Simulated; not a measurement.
# What other settings do to the phonons of Hf2CF2 monolayer

Wanted: the effect of changed and faulty phonon settings on Hf2CF2 monolayer.

Method: DFT PBE, scalar-relativistic, plane waves, PAW.

## Step 1: The starting structure

The cell holds 5 atoms: 1 C, 2 Hf and 2 F. Its edges and angles: a = 3.275 Å, b = 3.275 Å, c = 33.200 Å, α = 90.0°, β = 90.0°, γ = 120.0°. Vacuum lies along c.

As a file:

```cif
data_structure
_symmetry_space_group_name_H-M 'P 1'
_symmetry_Int_Tables_number 1
_cell_length_a 3.2752
_cell_length_b 3.2752
_cell_length_c 33.2000
_cell_angle_alpha 90.000
_cell_angle_beta 90.000
_cell_angle_gamma 120.000
_cell_volume 308.42
loop_
_atom_site_label
_atom_site_type_symbol
_atom_site_fract_x
_atom_site_fract_y
_atom_site_fract_z
_atom_site_occupancy
C1 C 0.00000 0.00000 0.30120 1
Hf2 Hf 0.33333 0.66667 0.33734 1
Hf3 Hf 0.66667 0.33333 0.26507 1
F4 F 0.66667 0.33333 0.37806 1
F5 F 0.33333 0.66667 0.22435 1
```

## Step 2: Zone-centre response

The cell comes from relaxations at this level that are not shown. The zone centre comes first: it holds the modes that light can see, as far as symmetry allows. No field response is asked, since the mesh shows no gap.

input.yaml reads:

```yaml
crystal:
  lattice:
    - [3.2752131515, 0.0, 0.0]
    - [-1.6376065758, 2.836417792, 0.0]
    - [0.0, 0.0, 33.2]
  atoms:
    - { symbol: C, position: [0.0, 0.0, 0.3012048193] }
    - { symbol: Hf, position: [0.3333333333, 0.6666666667, 0.3373399611] }
    - { symbol: Hf, position: [0.6666666667, 0.3333333333, 0.2650696774] }
    - { symbol: F, position: [0.6666666667, 0.3333333333, 0.3780609713] }
    - { symbol: F, position: [0.3333333333, 0.6666666667, 0.2243486672] }
  periodic: [true, true, false]
kpoints:
  mp_grid: { grid: [12, 12, 1] }
hamiltonian:
  xc: pbe
scf:
  occupations: { method: methfessel_paxton, width: 0.2 }
output:
  eigenvalues: true
phonons:
  method: dfpt
```

Launch:

```console
$ dft run input.yaml --threads 4 --pin off --max-ram 14336MiB --backend cpu --events-out ev --progress --plain --runs-dir out
```

Numbers of over 12 decimals in the logs are rounded to 6 here.

What it wrote:

```text
Warning: crystal.symmetry: narrowed to the stabiliser of the run's FFT grids — unitary ops 12 → 6. A phonons.method: dfpt run fills in the rows of the dynamical matrix that it does not solve by its symmetry operations, which is exact only for operations that map its FFT grids onto themselves: filled in by any other, the frequencies could depend on the order in which like atoms are typed, or, by more than the grids' own error, on where the crystal sits among the grids' points. Excluded: 6 operations. The run can therefore solve more perturbations, solve them on more k-points, or both, and cost more. [rest of the remark cut]
Engine: dft, aarch64-unknown-linux-gnu
Pseudopotentials: kind: paw
Pseudopotential: C, paw, valence charge 4, recommended cutoff 420 eV (normal), C.paw
Pseudopotential: Hf, paw, valence charge 26, recommended cutoff 420 eV (normal), Hf.paw
Pseudopotential: F, paw, valence charge 7, recommended cutoff 420 eV (normal), F.paw
Functional definition: PBE
  parameter kappa = 0.804
  parameter beta = 0.066725
  exchange = pbe_x(kappa = kappa, mu = beta*pi^2/3)
  correlation = pbe_c(beta = beta)
Crystal: 5 atoms, lattice volume = 308.424 Å³
Basis set: ecut = 420 eV, 6159 PW (Γ), exchange–correlation on 48×48×450 points (8 copies of the dense FFT grid, shifted against one another)
Bands: 42, of which v1, the nominal top of the filled ones, is band 35 counted from 1 (34 counted from 0)
Symmetry: 12 space group operations
k-points: 43 of 144 (irreducible under 2 space group operations, time reversal used)
Non-local potential: C, projectors of the file, l = 0: 2, l = 1: 2, l = 2: 1
Non-local potential: Hf, projectors of the file, l = 0: 3, l = 1: 2, l = 2: 2, l = 3: 3
Non-local potential: F, projectors of the file, l = 0: 2, l = 1: 2, l = 2: 1
PAW form: soft (Blöchl's): semilocal exchange-correlation on the pseudo side does not see the compensation charge
PAW one-centre angular grid: C, 110 points (default); XC on 64 Gauss nodes
PAW one-centre angular grid: Hf, 590 points (default); XC on 64 Gauss nodes
PAW one-centre angular grid: F, 110 points (default); XC on 64 Gauss nodes
Initial density: superposition of atomic densities (neutral atoms: chi_scale 0, normalization atom), corrected by the library's trained network
Initial wavefunctions: pseudopotential atomic-orbital guess
Functional: x = pbe(κ = 0.804, μ = 0.219515), c = pbe(β = 0.066725)
SCF iter   1: F=—  HF=-33315.664258 eV  |F-HF|=—  |Δ(HF+E_count)|=         —  Δρ=3.84e-3  dr2=4.37e-2  ethr=1.77e-3  ⟨swp⟩=9.4  Hψ=9588  notcnv=0
preconditioner: auto → LDOS  [metal: Δε(μ)=0.052 eV  Ē_g=17.759 eV  σ=0.200 eV  W_gap=0.22  n_scr=22 (ndim 8)  ℏωp=17.2 eV  f_vac=0.779  D(μ)=1.31/eV (n_scr^D=8)  β→1.0]
SCF iter   2: F=—  HF=-33315.665574 eV  |F-HF|=—  |Δ(HF+E_count)|=   1.32e-3  S|Δr|=    0.00e0  Δρ=3.97e-3  dr2=3.40e-2  ethr=6.24e-5  ⟨swp⟩=3.7  Hψ=5259  notcnv=0  defer=55
SCF iter   3: F=—  HF=-33315.656654 eV  |F-HF|=—  |Δ(HF+E_count)|=   8.92e-3  S|Δr|=    0.00e0  Δρ=5.92e-4  dr2=1.16e-3  ethr=4.86e-5  ⟨swp⟩=2.7  Hψ=3082  notcnv=0  defer=55
SCF iter   4: F=—  HF=-33315.656367 eV  |F-HF|=—  |Δ(HF+E_count)|=   2.88e-4  S|Δr|=    0.00e0  Δρ=1.03e-4  dr2=2.57e-5  ethr=1.66e-6  ⟨swp⟩=4.3  Hψ=4891  notcnv=0  defer=55
SCF iter   5: F=—  HF=-33315.656377 eV  |F-HF|=—  |Δ(HF+E_count)|=   9.73e-6  S|Δr|=    0.00e0  Δρ=5.15e-5  dr2=6.62e-6  ethr=3.68e-8  ⟨swp⟩=3.8  Hψ=4866  notcnv=0  defer=55
SCF iter   6: F=—  HF=-33315.656375 eV  |F-HF|=—  |Δ(HF+E_count)|=   1.44e-6  S|Δr|=    0.00e0  Δρ=1.82e-5  dr2=1.14e-6  ethr=9.45e-9  ⟨swp⟩=2.9  Hψ=3897  notcnv=0  defer=55
SCF iter   7: F=—  HF=-33315.656196 eV  |F-HF|=—  |Δ(HF+E_count)|=   1.79e-4  S|Δr|=    0.00e0  Δρ=7.59e-6  dr2=1.36e-7  ethr=1.63e-9  ⟨swp⟩=3.4  Hψ=4390  notcnv=0  defer=5
SCF iter   8: F=—  HF=-33315.656196 eV  |F-HF|=—  |Δ(HF+E_count)|=   1.93e-7  S|Δr|=    0.00e0  Δρ=1.88e-6  dr2=8.64e-9  ethr=1.95e-10  ⟨swp⟩=3.0  Hψ=3894  notcnv=0  defer=5
SCF iter   9: F=—  HF=-33315.656197 eV  |F-HF|=—  |Δ(HF+E_count)|=   3.90e-8  S|Δr|=    0.00e0  Δρ=6.01e-7  dr2=5.53e-10  ethr=1.23e-11  ⟨swp⟩=3.7  Hψ=3934  notcnv=0  defer=5
SCF iter  10: F=—  HF=-33315.656197 eV  |F-HF|=—  |Δ(HF+E_count)|=   2.01e-8  S|Δr|=    0.00e0  Δρ=1.87e-7  dr2=6.21e-11  ethr=1.00e-12  ⟨swp⟩=3.2  Hψ=4055  notcnv=0  defer=5
SCF iter  11: F=-33315.656197 eV  HF=-33315.656197 eV  |F-HF|=4.37e-11  |Δ(HF+E_count)|=   1.27e-9  S|Δr|=    0.00e0  Δρ=2.68e-8  dr2=8.81e-13  ethr=1.00e-12  ⟨swp⟩=22.2  Hψ=16680  notcnv=0
SCF 1 converged in 11 iterations: F = -33315.656197 eV  dr2 = 8.81e-13
  greatest PAW one-centre occupation: 0.998 electrons in one spin orbital (limit 2), on the Hf atom at site 2 (counted from 0), in its partial waves of l = 0
DFPT response loops at Γ: preconditioner auto → none (partly filled bands, converged f_vac=0.781); β = 0.50; Broyden in place of MSR1
SCF converged after 11 iterations
Stability not checked: this state was not tested for a lower state beside it, because cold or Methfessel-Paxton smearing, or corrected tetrahedra, fill the levels in a way that the test cannot read (fill_not_monotonic; see scf.lower_state_search)
Free energy (F): -33315.656197 eV
Harris-Foulkes:  -33315.656197 eV  (|F-HF|=4.37e-11)
Internal energy: -33315.654307 eV  (E = F + TS)
E sigma→0 (E₀):  -33315.655724 eV
Entropy (-TS):   -0.001889 eV (-0.378 meV/atom)
Fermi energy:    -3.726090 eV
--- Per-component energies (eV) ---
  E_band       = -1484.393118
  E_kinetic    = 1350.802038
  E_local      = -319733.683055  (includes V_loc(G=0)·N_el)
  E_nonlocal   = -2314.791318
  E_hartree    = 158650.496122
  E_xc         = -809.007418
  E_vxc        = -798.490824  (∫ρ·V_xc dr)
  E_paw        = -14353.863428  (= ΣΔE_a)
  E_vpaw       = 2710.773672  (= ΣTr[D̂ρ^β])
  E_aug_tail   = 0.004098  (compensation charges beyond the density's cutoff)
  E_ewald      = 143894.388653
  E_smearing   = -0.001889  (= −TS)
  E_closure    = -0.000000  (closes the sum)
  Σ components = -33315.656197   (vs F -33315.656197, Δ=0.00e0)
--- Band table (eV; the first three rows and the last of 43) ---
  k-point 0: bands = [... 31 lower, -8.5673, -7.1006, -7.1006, -3.4713, -3.4713, -3.0701, -2.2703, -2.1639, ... 3 higher]
  k-point 1: bands = [... 31 lower, -8.4922, -7.3412, -7.1190, -3.7832, -3.3094, -3.0220, -2.0566, -2.0227, ... 3 higher]
  k-point 2: bands = [... 31 lower, -8.3188, -7.8371, -7.1524, -4.3936, -2.8758, -2.8454, -1.9001, -1.6916, ... 3 higher]
  k-point 42: bands = [... 31 lower, -8.6360, -8.0691, -7.5560, -3.7587, -3.7150, -0.7750, -0.7096, -0.6865, ... 3 higher]
  ° read free of the cell's end (the report's vacuum.weakly_bound_levels)
--- Phonons (Γ-DFPT): 10 representative perturbations + reference, on 43 of 144 k-points (Σ response iterations 53) ---
  ASR residual: 3.253e-5 → 0.000e0 eV/Å²; symmetrization residual: 7.736e-6 eV/Å²
  The last average, over the group as it would stand without the narrowing to the FFT grids, took up to 4.992e-7 eV/Å² of the zone centre's force constants
  ASR residual per site (eV/Å²): 3.25e-5 1.95e-5 1.97e-5 1.74e-5 1.80e-5
  Γ frequencies (cm⁻¹): 0.00 0.00 0.00 129.28 129.28 185.20 193.89 193.89 207.06 207.06 385.68 385.81 592.62 661.22 661.22
  non-analytic LO–TO correction: not included (Born effective charges unavailable; polar crystals: no LO–TO splitting at Γ)
```

Run time: 2.8 min. Hardware: 4 threads of Arm Neoverse V2, shared host; peak memory 2 GiB; 11 min of CPU time.

This step gave:

```
gap on the k-mesh                                       : 0 eV
sum-rule residual before enforcement                    : 3.25e-5 eV/Å²
point group                                             : -3m
area per atom                                           : 1.858 Å²
highest optical mode at the zone centre (no LO-TO term) : 661.2 cm⁻¹
lowest optical zone-centre mode                         : 129.3 cm⁻¹
```

Patterns of degenerate modes are one choice out of their space. The modes at Γ (shares of kinetic energy by element, %):

```csv
mode,frequency (cm⁻¹),symmetry,C %,Hf %,F %
1,0.0,acoustic,3,88,9
2,0.0,acoustic,3,88,9
3,0.0,acoustic,3,88,9
4,129.3,Eg,0,96,4
5,129.3,Eg,0,96,4
6,185.2,A1g,0,87,13
7,193.9,Eg,0,4,96
8,193.9,Eg,0,4,96
9,207.1,Eu,0,9,91
10,207.1,Eu,0,9,91
11,385.7,A1g,0,13,87
12,385.8,A2u,1,8,90
13,592.6,A2u,96,4,0
14,661.2,Eu,97,3,0
15,661.2,Eu,97,3,0
```

Displacements in mode 4 (129.3 cm⁻¹), the largest set to 1:
```
C1   0.00  0.00  0.00
Hf2 -0.05  1.00  0.00
Hf3  0.05 -1.00  0.00
F4  -0.03  0.63  0.00
F5   0.03 -0.63  0.00
```

Displacements in mode 14 (661.2 cm⁻¹), the largest set to 1:
```
C1   0.00  1.00  0.00
Hf2  0.00 -0.03  0.00
Hf3  0.00 -0.03  0.00
F4   0.00 -0.02  0.00
F5   0.00 -0.02  0.00
```

Before it was imposed, the acoustic sum rule was missed by 3.3e-5 eV/Å². Small misses are needed for a sound result but don't prove that mesh and cutoff are converged. The lowest optical mode is real, 129 cm⁻¹.

## Step 3: Response at finite wavevector

Stability and thermal properties need the whole zone. Linear response on a 4×4×1 q mesh gives force constants as far as a supercell of that size would.

input.yaml, as its differences from that of step 2:

```diff
@@ -22 +22,10 @@
   method: dfpt
+  qmesh: [4, 4, 1]
+  temperatures: { t_max: 1000, t_step: 50 }
+  qpath:
+    path:
+      - [0.0, 0.0, 0.0]
+      - [0.5, 0.0, 0.0]
+      - [0.33333333, 0.33333333, 0.0]
+      - [0.0, 0.0, 0.0]
+    npoints: 10
```

What it wrote:

```text
[...]
Crystal: 5 atoms, lattice volume = 308.424 Å³
Basis set: ecut = 420 eV, 6159 PW (Γ), exchange–correlation on 48×48×450 points (8 copies of the dense FFT grid, shifted against one another)
Bands: 42, of which v1, the nominal top of the filled ones, is band 35 counted from 1 (34 counted from 0)
Symmetry: 12 space group operations
k-points: 19 of 144 (irreducible under 6 space group operations, time reversal used)
[...]
SCF iter   1: F=—  HF=-33315.664737 eV  |F-HF|=—  |Δ(HF+E_count)|=         —  Δρ=3.81e-3  dr2=4.31e-2  ethr=1.77e-3  ⟨swp⟩=9.8  Hψ=4317  notcnv=0
[...]
SCF iter  11: F=-33315.656197 eV  HF=-33315.656197 eV  |F-HF|=1.46e-10  |Δ(HF+E_count)|=  7.86e-10  S|Δr|=    0.00e0  Δρ=2.10e-8  dr2=6.16e-13  ethr=1.00e-12  ⟨swp⟩=21.8  Hψ=7370  notcnv=0
SCF 1 converged in 11 iterations: F = -33315.656197 eV  dr2 = 6.16e-13
[...]
phonons: the bands overlap, so this run is a metal and interpolates without the dipole-dipole term. If the crystal is really an insulator or semiconductor, its LO-TO splitting is missing
NSCF: frozen V_eff on 19 k-points
WARN: eigensolver did not converge (k=1): 1 band(s) unlocked after 2 eigensolves, warm-restarted (20 sweeps on the last) at ethr=2.05e-12 eV (storage-precision floor; scheduled 1.00e-12 eV) (lowest unlocked band 41, counted from 0; max residual 7.03e-6 eV among the unlocked bands, 7.03e-6 eV over every band; other slots of this pass that fall short are told together in one closing line; warning suppressed until the next SCF loop or pass starts)
WARN: eigensolver did not converge in 5 slots of this pass, the one above among them; of largest residual over every band (k=4): 1 band(s) unlocked (lowest unlocked band 41, counted from 0; max residual 5.08e-3 eV among the unlocked bands, 5.08e-3 eV over every band); of lowest unlocked band (k=1): band 41
[...]
DFPT response loops at q = (0, 0, 0) (fractional): preconditioner auto → none (partly filled bands, converged f_vac=0.781); β = 0.50; Broyden in place of MSR1
[...]
SCF converged after 11 iterations
[...]
Free energy (F): -33315.656197 eV
[...]
Internal energy: -33315.654307 eV  (E = F + TS)
E sigma→0 (E₀):  -33315.655724 eV
Entropy (-TS):   -0.001889 eV (-0.378 meV/atom)
Fermi energy:    -3.726090 eV
[...]
--- Band table (eV; the first three rows and the last of 19) ---
  k-point 0: bands = [... 31 lower, -8.5673, -7.1006, -7.1006, -3.4713, -3.4713, -3.0701, -2.2703, -2.1639, ... 3 higher]
  k-point 1: bands = [... 31 lower, -8.4922, -7.3412, -7.1190, -3.7832, -3.3094, -3.0220, -2.0566, -2.0227, ... 3 higher]
  k-point 2: bands = [... 31 lower, -8.3188, -7.8371, -7.1524, -4.3936, -2.8758, -2.8454, -1.9001, -1.6916, ... 3 higher]
  k-point 18: bands = [... 31 lower, -8.4843, -8.4843, -7.4574, -3.2619, -2.4846, -2.4846, -0.7521, -0.1630, ... 3 higher]
  ° read free of the cell's end (the report's vacuum.weakly_bound_levels)
--- Phonons (Γ-DFPT): 10 representative perturbations + reference (Σ response iterations 51) ---
  ASR residual: 2.212e-5 → 0.000e0 eV/Å²; symmetrization residual: 3.143e-6 eV/Å²
[...]
ASR residual per site (eV/Å²): 2.21e-5 1.34e-5 1.50e-5 1.55e-5 1.76e-5
[...]
--- Phonons (arbitrary-q DFPT): 4 irreducible q on the 4×4×1 mesh ---
  q = [0.0000, 0.0000, 0.0000] (star 1, of the zone-centre solve; hermiticity 2.54e-7, symmetrization 8.28e-11, taken by the last average 3.59e-8): -0.00 0.00 0.00 129.28 129.28 185.20 193.89 193.89 207.06 207.06 385.68 385.81 592.62 661.22 661.22
  q = [0.0000, 0.2500, 0.0000] (star 6, 15 solved perturbations on 78 of 144 k-point pairs; hermiticity 2.36e-7, symmetrization 2.56e-10, taken by the last average 4.87e-8): 65.79 82.97 122.16 130.30 150.29 178.70 201.92 206.55 207.34 209.14 347.57 350.64 582.99 662.54 669.86
[...]
q = [0.2500, 0.2500, 0.0000] (star 6, 10 solved perturbations in 1110 linear systems a pass and spin channel, the states on 144 of 144 k-point pairs; hermiticity 1.25e-7, symmetrization 6.77e-11, taken by the last average 4.99e-7): 115.94 129.34 130.98 143.09 153.35 161.89 196.05 197.85 217.36 222.35 322.60 326.65 584.81 636.27 651.59
  sum rule: each row above includes the acoustic sum rule's correction from the zone centre's row sums; it moved no ω² by more than (0.71 cm⁻¹)²
  mesh force constants: q→R imaginary residual 3.49e-18; ASR residual 2.212e-5 → 0.000e0 eV/Å²; symmetrization residual 1.421e-14 eV/Å²
  interpolated dispersion: 31 rows × 15 modes
  density of states and harmonic sums: on the 24×24×1 q-mesh, interpolated from the force constants of a 4×4×1 supercell (no non-analytic term)
  largest difference from the sums on the solved wave vectors: F 4.56e-2 eV, S 5.95e-5 and C_V 1.39e-5 eV/K
  zero-point energy: 0.257629 eV/cell   skipped modes (ω ≤ 0): 5, of them read as no rigid motion or as one in doubt: 2 (2.083e-2 modes/cell left out, lowest -4.93 cm⁻¹)   left out of the sums: 1.74e-3 of the cell's modes: C_V's classical limit lies that fraction below 3 k_B per atom; for a crystal, a wire or a layer, F and S can be off by more, and a phonons.interpolated_qmesh denser along its periods is the remedy for the sampling
```

Elapsed: 20 min, on 4 threads; peak memory 4 GiB.

Numbers from this step:

| Item | Value |
| --- | --- |
| sum-rule residual before enforcement | 2.21e-5 eV/Å² |
| lowest frequency on the path | -5.365 cm⁻¹ |
| highest frequency on the path or at a solved wavevector | 670 cm⁻¹ |
| lowest mode on the q mesh (acoustic modes at Γ apart) | 53.21 cm⁻¹ |

Frequencies (cm⁻¹) solved at each irreducible wavevector; negative means imaginary. Frequencies by wavevector, by row:

```csv
q in reciprocal lattice units,star,mode 1,mode 2,mode 3,mode 4,mode 13,mode 14,mode 15
0 0 0,1,0,0,0,129.3,592.6,661.2,661.2
0 0.25 0,6,65.8,83,122.2,130.3,583,662.5,669.9
0 -0.5 0,3,53.2,122.2,132.3,135.2,589,622.2,658.9
0.25 0.25 0,6,115.9,129.3,131,143.1,584.8,636.3,651.6
```

Symmetry leaves 4 wavevectors to solve. The lowest mode among them, the acoustic zeros apart, lies at q = (0, -0.5, 0) and is real, 53.2 cm⁻¹. Between them the interpolated path dips to 5i cm⁻¹.

[end of part 1 of 2]

[Logs are printed without paths, hosts, clocks, repeated set-up lines and the standing remarks that a program may print on its own settings, such as how far it seeks lower states.]

[Hosts, paths, dates, database ids (printed as entryN), source tags and the programs' standing remarks are cut or masked in the printed files.]
